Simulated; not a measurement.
Records of electronic-structure calculations. Some values are withheld and marked by numbers in brackets.

**Vibrations at Al_In in InP (F-43m)**

The cell holds 64 atoms: 31 In, 32 P and 1 Al. Cell: a = 11.920 Å, b = 11.920 Å, c = 11.920 Å, α = 90.0°, β = 90.0°, γ = 90.0°. It derives from InP (space group F-43m). Nearest the centre at fractional (0.500, 0.500, 0.500): Al57 at 0.00 Å, P8 at 2.42 Å, P46 at 2.42 Å, P31 at 2.42 Å, P53 at 2.43 Å, In12 at 4.17 Å, In34 at 4.17 Å, In42 at 4.17 Å.

| Property | Result |
| --- | --- |
| method | plane-wave PAW DFT, PBE; finite-displacement force constants among the atoms nearest to a defect, the others at rest; PAW set soft_1 |
| program | unnamed code |
| settings | cutoff 420 eV, 1×1×1 k-mesh, smearing width 0.01 eV, host energy dense -3177.04 eV/atom, host miss at planned k 0.0591169 eV/atom, planned k 1x1x1 Gamma-centred, sites displaced 5, PAW set soft 1, cell from the host's, relaxed in a run of its own |
| cost | 1 run, 7.5 min in all on 4 threads of Arm Neoverse V1, shared host (the runs of this entry) |
| notes | One k-point samples the zone, so gaps and level spacings can miss the band edges. The program’s warnings: near symmetry operation missed by atoms. Limits: harmonic modes at zero temperature, the far atoms held, one cell of 64 atoms sampled at the zone centre, and PBE’s own bond lengths, which move frequencies by a few per cent. |
| atoms displaced | 5 |
| highest modes | [1] |
| highest mode lies on | Al57, share 0.54 |

**Question.** What are the withheld values?

[1] highest modes (AlIn31P32 (Al_In)): 370 (3 modes), 304, 284 (3 modes), 282 (2 modes) cm⁻¹. The highest mode among the displaced atoms lies at 370 cm⁻¹, with a share of 0.54 on Al57.

[Hosts, paths, dates, database ids (printed as entryN), source tags and the programs' standing remarks are cut or masked in the printed files.]
